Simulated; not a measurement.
# Is Pt-Ti-Ti-Pt stack of (100) layers a stable metal?

Question: is the lattice of Pt-Ti-Ti-Pt stack of (100) layers stable, and if so, what are its coupling constant and resistivity?

Method: DFT PBEsol, scalar-relativistic, plane waves, PAW; PAW set soft_1.

**1. Starting point**

The cell holds 4 atoms: 2 Pt and 2 Ti. Its edges and angles: a = 2.923 Å, b = 2.923 Å, c = 17.200 Å, α = 90.0°, β = 90.0°, γ = 90.0°. Vacuum lies along c.

As a file:

```cif
data_structure
_symmetry_space_group_name_H-M 'P 1'
_symmetry_Int_Tables_number 1
_cell_length_a 2.9226
_cell_length_b 2.9226
_cell_length_c 17.1999
_cell_angle_alpha 90.000
_cell_angle_beta 90.000
_cell_angle_gamma 90.000
_cell_volume 146.92
loop_
_atom_site_label
_atom_site_type_symbol
_atom_site_fract_x
_atom_site_fract_y
_atom_site_fract_z
_atom_site_occupancy
Pt1 Pt 0.00000 0.00000 0.31977 1
Ti2 Ti 0.50000 0.50000 0.43992 1
Ti3 Ti 0.00000 0.00000 0.56008 1
Pt4 Pt 0.50000 0.50000 0.68023 1
```

**2. Rough relaxation**

The start is far from rest, so a relaxation with loose thresholds does the first part.

File input.yaml:

```yaml
crystal:
  lattice:
    - [2.92265, 0.0, 0.0]
    - [0.0, 2.92265, 0.0]
    - [0.0, 0.0, 17.19989]
  atoms:
    - { symbol: Pt, position: [0.0, 0.0, 0.31976958] }
    - { symbol: Ti, position: [0.5, 0.5, 0.43992319] }
    - { symbol: Ti, position: [0.0, 0.0, 0.56007681] }
    - { symbol: Pt, position: [0.5, 0.5, 0.68023042] }
  periodic: [true, true, false]
kpoints:
  mp_grid: { grid: [6, 6, 1] }
hamiltonian:
  xc: pbesol
  pseudopotentials: { kind: paw, paw: { folder: soft_1 }, xc_functional: pbe }
scf:
  occupations: { method: gaussian, width: 0.1 }
output:
  forces: true
  stress: true
  eigenvalues: true
relax:
  adjacent_minimum: "off"
  f_tol: 0.05
  max_steps: 80
  cell: { stress_2d_tol: 0.02 }
```

Started as:

```console
> dft run input.yaml --threads 4 --pin off --max-ram 12288MiB --backend cpu --events-out ev --progress --plain --runs-dir out
```

Numbers of over 12 decimals in the logs are rounded to 6 here.

What it wrote:

```text
Warning: crystal.periodic: the lattice vector that does not repeat stood 0.000° off the slab's normal, 17.200 Å along it as the deck builds it. The run solves the slab on a vector along the normal, 36.200 Å long, with every atom where it was (on the deck's vector they left 11.00 Å outside them, and the widest stretch free of ions among them is 2.07 Å). A fractional position that the run reports is one of the run's ce [...]
The last accepted step is kept in <dir> (removed where the run ends without a failure and the disk answers)
crystal.periodic: the lattice vector that does not repeat stood 0.000° off the slab's normal, 17.200 Å along it as the deck builds it. The run solves the slab on a vector along the normal, 36.200 Å long, with every atom where it was (on the deck's vector they left 11.00 Å outside them, and the widest stretch free of ions among them is 2.07 Å). A fractional position that the run reports is one of the run's cell, which [...]
Engine: dft, aarch64-unknown-linux-gnu
Pseudopotentials: kind: paw
Pseudopotential: Pt, paw, valence charge 18, recommended cutoff 420 eV (normal), soft_1/Pt.paw
Pseudopotential: Ti, paw, valence charge 12, recommended cutoff 420 eV (normal), soft_1/Ti.paw
Functional definition: PBEsol
  exchange = pbesol_x
  correlation = pbesol_c
Crystal: 4 atoms, lattice volume = 309.214 Å³
Basis set: ecut = 420 eV, 5949 PW (Γ), exchange–correlation on 40×40×486 points (8 copies of the dense FFT grid, shifted against one another)
Bands: 36, of which v1, the nominal top of the filled ones, is band 30 counted from 1 (29 counted from 0)
Symmetry: 16 space group operations
Space group: P4/nmm (ITA 129), of the structure as read, at distance tolerance 6.8e-5 Å
k-points: 10 of 36
Non-local potential: Pt, projectors of the file, l = 0: 3, l = 1: 2, l = 2: 2, l = 3: 1
Non-local potential: Ti, projectors of the file, l = 0: 3, l = 1: 2, l = 2: 3, l = 3: 1
PAW form: soft (Blöchl's): semilocal exchange-correlation on the pseudo side does not see the compensation charge
PAW frozen core: Pt, regenerated for the run's functional, and the local potential with it (the file was generated under x = pbe(κ = 0.804, μ = 0.219515), c = pbe(β = 0.066725))
PAW frozen core: Ti, regenerated for the run's functional, and the local potential with it (the file was generated under x = pbe(κ = 0.804, μ = 0.219515), c = pbe(β = 0.066725))
PAW one-centre angular grid: Pt, 590 points (default); XC on 64 Gauss nodes
PAW one-centre angular grid: Ti, 590 points (default); XC on 64 Gauss nodes
Initial density: superposition of atomic densities (neutral atoms: chi_scale 0, normalization atom)
Initial wavefunctions: pseudopotential atomic-orbital guess
Functional: x = pbesol(κ = 0.804, μ = 0.123457), c = pbesol(β = 0.046)
SCF iter   1: F=—  HF=-29723.707728 eV  |F-HF|=—  |Δ(HF+E_count)|=         —  Δρ=8.59e-2  dr2=1.51e2  ethr=3.10e-3  ⟨swp⟩=12.4  Hψ=2314  notcnv=0
preconditioner: auto → LDOS  [insulator: Δε(μ)=0.142 eV  Ē_g=3.176 eV  σ=0.100 eV  W_gap=0.57  n_scr=22 (ndim 8)  ℏωp=11.2 eV  f_vac=0.720  D(μ)=6.59/eV (n_scr^D=22)  ε∞_Penn≈13.4  β→1.0]
SCF iter   2: F=—  HF=-29721.487227 eV  |F-HF|=—  |Δ(HF+E_count)|=    2.22e0  Δρ=5.05e-2  dr2=2.97e1  ethr=3.10e-3  ⟨swp⟩=5.4  Hψ=1159  notcnv=0  defer=10
SCF iter   3: F=—  HF=-29718.367018 eV  |F-HF|=—  |Δ(HF+E_count)|=    3.12e0  Δρ=1.91e-2  dr2=1.62e0  ethr=3.10e-3  ⟨swp⟩=4.2  Hψ=970  notcnv=0  defer=10
SCF iter   4: F=—  HF=-29718.260175 eV  |F-HF|=—  |Δ(HF+E_count)|=   1.07e-1  Δρ=6.02e-3  dr2=1.44e-1  ethr=2.70e-3  ⟨swp⟩=2.7  Hψ=646  notcnv=0  defer=12
SCF iter   5: F=—  HF=-29718.264891 eV  |F-HF|=—  |Δ(HF+E_count)|=   4.72e-3  Δρ=1.86e-3  dr2=1.33e-2  ethr=2.41e-4  ⟨swp⟩=3.1  Hψ=776  notcnv=0  defer=14
SCF iter   6: F=—  HF=-29718.263698 eV  |F-HF|=—  |Δ(HF+E_count)|=   1.19e-3  Δρ=5.50e-4  dr2=6.19e-4  ethr=2.21e-5  ⟨swp⟩=3.4  Hψ=677  notcnv=0  defer=14
SCF iter   7: F=—  HF=-29718.263918 eV  |F-HF|=—  |Δ(HF+E_count)|=   2.20e-4  Δρ=2.42e-4  dr2=2.00e-4  ethr=1.03e-6  ⟨swp⟩=4.2  Hψ=851  notcnv=0  defer=14
SCF iter   8: F=—  HF=-29718.263904 eV  |F-HF|=—  |Δ(HF+E_count)|=   1.38e-5  Δρ=6.38e-5  dr2=1.38e-5  ethr=3.34e-7  ⟨swp⟩=2.9  Hψ=599  notcnv=0  defer=14
SCF iter   9: F=—  HF=-29718.263943 eV  |F-HF|=—  |Δ(HF+E_count)|=   3.90e-5  Δρ=1.91e-5  dr2=1.74e-6  ethr=2.29e-8  ⟨swp⟩=3.6  Hψ=774  notcnv=0  defer=14
iter 10 did not close the SCF: its close was put off until two iterations running show no level that it waits for move by more than its bar (scf_convergence_deferred on its scf_iter line)
SCF iter  10: F=-29718.263945 eV  HF=-29718.263944 eV  |F-HF|=3.55e-7  |Δ(HF+E_count)|=   1.09e-6  Δρ=4.74e-6  dr2=4.27e-8  ethr=1.67e-10  ⟨swp⟩=14.5  Hψ=2656  notcnv=0
iter 11 did not close the SCF: its close was put off until two iterations running show no level that it waits for move by more than its bar (scf_convergence_deferred on its scf_iter line)
SCF iter  11: F=-29718.263945 eV  HF=-29718.263945 eV  |F-HF|=3.16e-8  |Δ(HF+E_count)|=   3.31e-7  Δρ=1.55e-6  dr2=7.91e-9  ethr=7.12e-11  ⟨swp⟩=4.0  Hψ=1509  notcnv=0
SCF iter  12: F=-29718.263945 eV  HF=-29718.263945 eV  |F-HF|=7.54e-9  |Δ(HF+E_count)|=   2.94e-8  Δρ=2.54e-7  dr2=1.07e-10  ethr=1.32e-11  ⟨swp⟩=3.3  Hψ=1323  notcnv=0
SCF 1 converged in 12 iterations: F = -29718.263945 eV  dr2 = 1.07e-10
  greatest PAW one-centre occupation: 1.000 electrons in one spin orbital (limit 2), on the Pt atom at site 3 (counted from 0), in its partial waves of l = 0
relax step   1: F+E_penalty+E_count = -29718.26394465 eV  Δ(F+E_penalty+E_count) = +0.000e0 eV  max|allowed force component| = 2.133e0 eV/Å  Δτ_max = 0.0000 Å  P = -18.787 N/m  Ω = 309.214 Å³  fix = [c, alpha, beta]  reactions: c +0.000 N/m  (12 SCF iters, dr2 threshold 1.00e-7 eV, accepted)
Crystal: 4 atoms, lattice volume = 295.828 Å³
Basis set: ecut = 420 eV, 5797 PW (Γ), exchange–correlation on 40×40×486 points (8 copies of the dense FFT grid, shifted against one another)
Initial density: handed on by an earlier stage of this run
Initial wavefunctions: those handed on with the density
SCF iter   1: F=—  HF=-29719.651849 eV  |F-HF|=—  |Δ(HF+E_count)|=         —  Δρ=2.34e-2  dr2=6.55e0  ethr=3.10e-3  ⟨swp⟩=10.3  Hψ=1754  notcnv=0
preconditioner: auto → LDOS  [metal: Δε(μ)=0.043 eV  Ē_g=3.961 eV  σ=0.100 eV  W_gap=0.24  n_scr=24 (ndim 8)  ℏωp=11.4 eV  f_vac=0.732  D(μ)=5.53/eV (n_scr^D=20)  β→1.0]
SCF iter   2: F=—  HF=-29719.377160 eV  |F-HF|=—  |Δ(HF+E_count)|=   2.75e-1  Δρ=1.31e-2  dr2=8.08e-1  ethr=3.10e-3  ⟨swp⟩=2.9  Hψ=690  notcnv=0  defer=9
[...]
SCF 3 converged in 9 iterations: F = -29719.426906 eV  dr2 = 3.26e-7
relax step   3: F+E_penalty+E_count = -29719.42690607 eV  Δ(F+E_penalty+E_count) = -1.579e-1 eV  max|allowed force component| = 6.012e-1 eV/Å  Δτ_max = 0.1957 Å  P = +3.387 N/m  Ω = 282.512 Å³  energy of the carried Pulay correction = +1.309e-3 eV  fix = [c, alpha, beta]  reactions: c +0.000 N/m  (9 SCF iters, dr2 threshold 4.00e-7 eV, accepted)
[... from here on, the SCF cycles and remarks between the steps are left out ...]
relax step   4: F+E_penalty+E_count = -29719.48272618 eV  Δ(F+E_penalty+E_count) = -5.582e-2 eV  max|allowed force component| = 2.744e-1 eV/Å  Δτ_max = 0.0901 Å  P = -0.849 N/m  Ω = 284.644 Å³  energy of the carried Pulay correction = +1.200e-3 eV  fix = [c, alpha, beta]  reactions: c +0.000 N/m  (10 SCF iters, dr2 threshold 4.00e-7 eV, accepted)
relax step   5: F+E_penalty+E_count = -29719.48970658 eV  Δ(F+E_penalty+E_count) = -6.980e-3 eV  max|allowed force component| = 2.318e-2 eV/Å  Δτ_max = 0.0149 Å  P = -1.046 N/m  Ω = 283.069 Å³  energy of the carried Pulay correction = +1.280e-3 eV  fix = [c, alpha, beta]  reactions: c +0.000 N/m  (7 SCF iters, dr2 threshold 4.00e-7 eV, accepted)
relax step   6: F+E_penalty+E_count = -29719.49279656 eV  Δ(F+E_penalty+E_count) = -3.090e-3 eV  max|allowed force component| = 5.127e-2 eV/Å  Δτ_max = 0.0160 Å  P = -0.089 N/m  Ω = 280.039 Å³  energy of the carried Pulay correction = +1.436e-3 eV  fix = [c, alpha, beta]  reactions: c +0.000 N/m  (8 SCF iters, dr2 threshold 4.00e-7 eV, accepted)
relax step   7: F+E_penalty+E_count = -29719.49325934 eV  Δ(F+E_penalty+E_count) = -4.628e-4 eV  max|allowed force component| = 3.261e-3 eV/Å  Δτ_max = 0.0150 Å  P = +0.096 N/m  Ω = 278.793 Å³  energy of the carried Pulay correction = +1.501e-3 eV  fix = [c, alpha, beta]  reactions: c +0.000 N/m  (7 SCF iters, dr2 threshold 1.64e-7 eV, accepted)
relax step   8: F+E_penalty+E_count = -29719.49328457 eV  Δ(F+E_penalty+E_count) = -2.524e-5 eV  max|allowed force component| = 1.526e-4 eV/Å  Δτ_max = 0.0033 Å  P = +0.010 N/m  Ω = 279.161 Å³  energy of the carried Pulay correction = +1.481e-3 eV  fix = [c, alpha, beta]  reactions: c +0.000 N/m  (6 SCF iters, dr2 threshold 8.82e-9 eV, accepted)
relax step   9: F+E_penalty+E_count = -29719.49080463 eV  Δ(F+E_penalty+E_count) = +2.480e-3 eV  max|allowed force component| = 1.150e-3 eV/Å  Δτ_max = 0.0000 Å  P = +0.040 N/m  Ω = 279.161 Å³  fix = [c, alpha, beta]  reactions: c +0.000 N/m  stress off target by 3.95e-2 N/m on what of the cell is left free  SCF on the basis re-selected at this cell (its energy is not comparable with the rows above)  (9 SCF iters)
relax step  10: F+E_penalty+E_count = -29719.49079994 eV  Δ(F+E_penalty+E_count) = +4.690e-6 eV  max|allowed force component| = 9.433e-5 eV/Å  Δτ_max = 0.0006 Å  P = +0.003 N/m  Ω = 279.261 Å³  energy of the carried Pulay correction = -7.825e-6 eV  fix = [c, alpha, beta]  reactions: c +0.000 N/m  (6 SCF iters, dr2 threshold 1.49e-9 eV, accepted)
iter 1 solved again at ethr=1.85e-7 eV; its pass at ethr=3.10e-3 eV (dr2=1.11e-4 eV) is discarded
SCF iter   1: F=—  HF=-29719.490447 eV  |F-HF|=—  |Δ(HF+E_count)|=         —  Δρ=2.28e-5  dr2=3.39e-8  ethr=1.85e-7  ⟨swp⟩=6.9  Hψ=4018  notcnv=0
eigensolver tolerance schedule: the retry pair's looser diagonalisation over-reported the residual by 3269.22 of it (diagonalisation noise at 0.24 of the residual, at the tolerance the schedule requests for it); recorded, not acted on — ethr = c·dr2/N_el stays at c = 1.0e-1
SCF iter   2: F=—  HF=-29719.490804 eV  |F-HF|=—  |Δ(HF+E_count)|=   3.57e-4  Δρ=1.89e-6  dr2=7.56e-9  ethr=5.65e-11  ⟨swp⟩=6.4  Hψ=1472  notcnv=0
SCF iter   3: F=—  HF=-29719.490804 eV  |F-HF|=—  |Δ(HF+E_count)|=   5.79e-7  Δρ=7.28e-7  dr2=1.41e-9  ethr=1.26e-11  ⟨swp⟩=4.1  Hψ=937  notcnv=0
SCF iter   4: F=—  HF=-29719.490804 eV  |F-HF|=—  |Δ(HF+E_count)|=   5.45e-7  Δρ=2.23e-7  dr2=2.07e-10  ethr=2.35e-12  ⟨swp⟩=3.7  Hψ=753  notcnv=0
SCF iter   5: F=—  HF=-29719.490804 eV  |F-HF|=—  |Δ(HF+E_count)|=   4.14e-8  Δρ=1.09e-7  dr2=3.18e-11  ethr=1.00e-12  ⟨swp⟩=2.4  Hψ=577  notcnv=0
SCF iter   6: F=—  HF=-29719.490804 eV  |F-HF|=—  |Δ(HF+E_count)|=   1.19e-9  Δρ=5.00e-8  dr2=1.38e-11  ethr=1.00e-12  ⟨swp⟩=1.8  Hψ=458  notcnv=0
SCF iter   7: F=-29719.490804 eV  HF=-29719.490804 eV  |F-HF|=1.13e-9  |Δ(HF+E_count)|=  2.87e-10  Δρ=1.40e-8  dr2=8.92e-13  ethr=1.00e-12  ⟨swp⟩=13.5  Hψ=2895  notcnv=0
SCF 11 converged in 7 iterations: F = -29719.490804 eV  dr2 = 8.92e-13
relax step  11: F+E_penalty+E_count = -29719.49080426 eV  Δ(F+E_penalty+E_count) = -4.329e-6 eV  max|allowed force component| = 8.429e-5 eV/Å  Δτ_max = 0.0000 Å  P = +0.003 N/m  Ω = 279.261 Å³  fix = [c, alpha, beta]  reactions: c +0.000 N/m  stress off target by 2.83e-3 N/m on what of the cell is left free  SCF on the basis re-selected at this cell (its energy is not comparable with the rows above)  (7 SCF iters)
basis re-selected at this cell: Δ(F+E_penalty+E_count) = -4.329e-6 eV, ΔP = -0.000 N/m vs the last step (what re-selecting the basis moved, of the pressure what is left beyond the Pulay correction that the steps carried, after the strain that the cell walked since its last selection, with what the two solves' SCF thresholds leave and, on support functions, any second-order correction that the steps lacked; it is no m [...]
SCF converged after 7 iterations
Free energy (F): -29719.490804 eV
Harris-Foulkes:  -29719.490804 eV  (|F-HF|=1.13e-9)
Internal energy: -29719.457303 eV  (E = F + TS)
E sigma→0 (E₀):  -29719.474054 eV
Entropy (-TS):   -0.033501 eV (-8.375 meV/atom)
Fermi energy:    -4.839951 eV
--- Per-component energies (eV) ---
  E_band       = -2017.717945
  E_kinetic    = 1760.646953
  E_local      = -273738.078120  (includes V_loc(G=0)·N_el)
  E_nonlocal   = 538.634743
  E_hartree    = 135622.599852
  E_xc         = -693.202931
  E_vxc        = -832.541299  (∫ρ·V_xc dr)
  E_paw        = -20728.110466  (= ΣΔE_a)
  E_vpaw       = -991.582240  (= ΣTr[D̂ρ^β])
  E_aug_tail   = 0.002073  (compensation charges beyond the density's cutoff)
  E_ewald      = 127517.197761
  E_core_change = 0.852832  (= ΣΔE_core)
  E_smearing   = -0.033501  (= −TS)
  E_closure    = -0.000000  (closes the sum)
  Σ components = -29719.490804   (vs F -29719.490804, Δ=0.00e0)
--- Forces (eV/Å), atoms counted from 1 ---
  atom   1  Pt     0.00000000     0.00000000    -0.00004946
  atom   2  Ti     0.00000000     0.00000000    -0.00008429
  atom   3  Ti     0.00000000     0.00000000     0.00008429
  atom   4  Pt     0.00000000     0.00000000     0.00004946
  max |Σ_I F_I| component: 1.36e-20 eV/Å
--- 2D stress c σ (N/m, compression-positive) ---
        0.002829       0.000000       0.000000
        0.000000       0.002829       0.000000
        0.000000       0.000000       0.000000
  P = ½ c Tr σ = 0.0028 N/m
--- Band table (eV; the first three rows and the last of 10) ---
  k-point 0: bands = [... 26 lower, -6.6379, -6.0722, -5.8726, -5.6200, -5.6147, -4.9478, -3.1704, -3.1024, ... 2 higher]
  k-point 1: bands = [... 26 lower, -6.1430, -6.1194, -6.0750, -5.7408, -5.3784, -4.5543, -3.9317, -3.7539, ... 2 higher]
  k-point 2: bands = [... 26 lower, -6.6812, -6.6460, -6.0209, -5.3995, -4.9459, -4.3335, -3.7765, -3.5024, ... 2 higher]
  k-point 9: bands = [... 26 lower, -4.9960, -4.9960, -4.2540, -4.2540, -3.1549, -3.1549, -1.7714, -1.7714, ... 2 higher]
--- Relaxed structure (9 steps of the walk, 9 accepted, 2 SCFs on fresh bases) ---
  F+E_penalty+E_count = -29719.49080426 eV   max|allowed force component| = 8.429e-5 eV/Å   (the final SCF, on the basis selected at the relaxed cell)
  cell:  # Å, volume = 279.2611 Å³
    - [2.777489, 0, 0.0]
    - [0, 2.777489, 0.0]
    - [0.0, 0.0, 36.199774]
  atoms:
    - { symbol: Pt, position: [0, 0, 0.159075] }
    - { symbol: Ti, position: [0.5, 0.5, 0.208730] }
    - { symbol: Ti, position: [0, 0, 0.266408] }
    - { symbol: Pt, position: [0.5, 0.5, 0.316063] }
```

It took 44 s on 4 threads of Arm Neoverse V1, shared host; peak memory 0.67 GiB.

Step by step:

| step | energy less that of the first step (eV) | largest force component (eV/Å) | volume (Å³) |
| --- | --- | --- | --- |
| 1 | 0.0000 | 2.1332 | 309.21 |
| 2 | -1.0051 | 0.5357 | 295.83 |
| 3 | -1.1630 | 0.6012 | 282.51 |
| 4 | -1.2188 | 0.2744 | 284.64 |
| 5 | -1.2258 | 0.0232 | 283.07 |
| 6 | -1.2289 | 0.0513 | 280.04 |
| 7 | -1.2293 | 0.0033 | 278.79 |
| 8 | -1.2293 | 0.0002 | 279.16 |
| 9* | -1.2269 | 0.0011 | 279.16 |
| 10 | -1.2269 | 0.0001 | 279.26 |
| 11* | -1.2269 | 0.0001 | 279.26 |

Relaxation steps marked * repeat the geometry before them on a plane-wave basis chosen anew for their cell, so energy and pressure can jump there.

Forces are held to the 16 operations that the run works with; a distortion that breaks them can't arise in this run.

| cell as run | before | after | change |
| --- | --- | --- | --- |
| a (Å) | 2.923 | 2.777 | -5.0 % |
| b (Å) | 2.923 | 2.777 | -5.0 % |

The atoms that moved most (Å, along periodic axes as changes of fractional coordinates times the final cell, across vacuum about the mean position):

| atom | dx | dy | dz | length |
| --- | --- | --- | --- | --- |
| Pt1 | 0.000 | 0.000 | 0.258 | 0.258 |
| Pt4 | 0.000 | 0.000 | -0.258 | 0.258 |
| Ti2 | 0.000 | 0.000 | -0.011 | 0.011 |
| Ti3 | 0.000 | 0.000 | 0.011 | 0.011 |

Final coordinates:

```xyz
4
Lattice="2.7775 0.0000 0.0000 0.0000 2.7775 0.0000 0.0000 0.0000 36.1998" Properties=species:S:1:pos:R:3
Pt    0.0000    0.0000    5.7585
Ti    1.3887    1.3887    7.5560
Ti    0.0000    0.0000    9.6439
Pt    1.3887    1.3887   11.4414
```

Numbers from this step:

```
metallic on mesh  : yes
gap on the k-mesh : 0 eV
```

The relaxation ends with a largest force component of 8.4e-5 eV/Å.

**3. Relaxing cell and atoms**

Lattice constant and positions set the bands and the force constants, so the cell is relaxed first.

input.yaml, the sections that differ from step 2:

```yaml
crystal:
  lattice:
    - [2.7774887832, 0.0, 0.0]
    - [0.0, 2.7774887832, 0.0]
    - [0.0, 0.0, 36.1997735946]
  atoms:
    - { symbol: Pt, position: [0.0, 0.0, 0.1590751328] }
    - { symbol: Ti, position: [0.5, 0.5, 0.2087300598] }
    - { symbol: Ti, position: [0.0, 0.0, 0.2664079948] }
    - { symbol: Pt, position: [0.5, 0.5, 0.3160629217] }
  periodic: [true, true, false]
kpoints:
  mp_grid: { grid: [10, 10, 1] }
relax:
  adjacent_minimum: "off"
  f_tol: 0.005
  max_steps: 80
  cell: { stress_2d_tol: 0.02 }
# hamiltonian, scf, output: as in step 2
```

What it wrote:

```text
[the first part of the log is left out]
  E_aug_tail   = 0.002072  (compensation charges beyond the density's cutoff)
  E_ewald      = 119326.246282
  E_core_change = 0.852832  (= ΣΔE_core)
  E_smearing   = -0.015717  (= −TS)
  E_closure    = -0.000000  (closes the sum)
  Σ components = -29719.476546   (vs F -29719.476546, Δ=0.00e0)
--- Forces (eV/Å), atoms counted from 1 ---
  atom   1  Pt    -0.00000000     0.00000000     0.00056615
  atom   2  Ti     0.00000000     0.00000000    -0.00011927
[...]
0.000000      -0.006679       0.000000
        0.000000       0.000000       0.000000
  P = ½ c Tr σ = -0.0067 N/m
--- Band table (eV; the first three rows and the last of 21) ---
[...]
--- Relaxed structure (7 steps of the walk, 7 accepted, 1 SCFs on fresh bases) ---
[...]
cell:  # Å, volume = 309.3601 Å³
    - [2.923339, 0, 0.0]
    - [0, 2.923339, 0.0]
    - [0.0, 0.0, 36.1997735946]
  atoms:
    - { symbol: Pt, position: [0, 0, 0.167127] }
    - { symbol: Ti, position: [0.5, 0.5, 0.209968] }
    - { symbol: Ti, position: [0, 0, 0.265170] }
    - { symbol: Pt, position: [0.5, 0.5, 0.308011] }
```

The job ended after 57 s (4 threads; peak memory 0.75 GiB; 3.5 min of CPU time).

Relaxation path:

| step | energy less that of the first step (eV) | largest force component (eV/Å) | volume (Å³) |
| --- | --- | --- | --- |
| 1 | 0.0000 | 0.4501 | 279.26 |
| 2 | -0.0877 | 0.1607 | 289.71 |
| 3 | -0.1449 | 0.2593 | 306.21 |
| 4 | -0.1520 | 0.0569 | 311.69 |
| 5 | -0.1534 | 0.0406 | 309.16 |
| 6 | -0.1535 | 0.0083 | 309.18 |
| 7 | -0.1535 | 0.0003 | 309.36 |
| 8 | -0.1553 | 0.0006 | 309.36 |

The log counts 1 steps on a newly chosen plane-wave basis, not all of them marked here; energy and pressure can jump at such steps.

| cell as run | before | after | change |
| --- | --- | --- | --- |
| a (Å) | 2.777 | 2.923 | +5.3 % |
| b (Å) | 2.777 | 2.923 | +5.3 % |

The atoms that moved most (Å, along periodic axes as changes of fractional coordinates times the final cell, across vacuum about the mean position):

| atom | dx | dy | dz | length |
| --- | --- | --- | --- | --- |
| Pt1 | 0.000 | 0.000 | 0.291 | 0.291 |
| Pt4 | 0.000 | 0.000 | -0.291 | 0.291 |
| Ti3 | 0.000 | 0.000 | -0.045 | 0.045 |
| Ti2 | 0.000 | 0.000 | 0.045 | 0.045 |

Final coordinates:

```xyz
4
Lattice="2.9233 0.0000 0.0000 0.0000 2.9233 0.0000 0.0000 0.0000 36.1998" Properties=species:S:1:pos:R:3
Pt    0.0000    0.0000    6.0499
Ti    1.4617    1.4617    7.6008
Ti    0.0000    0.0000    9.5991
Pt    1.4617    1.4617   11.1499
```

The relaxation ends with a largest force component of 5.7e-4 eV/Å.

[end of part 1 of 3]

[Logs are printed without paths, hosts, clocks, repeated set-up lines and the standing remarks that a program may print on its own settings, such as how far it seeks lower states.]

[Hosts, paths, dates, database ids (printed as entryN), source tags and the programs' standing remarks are cut or masked in the printed files.]
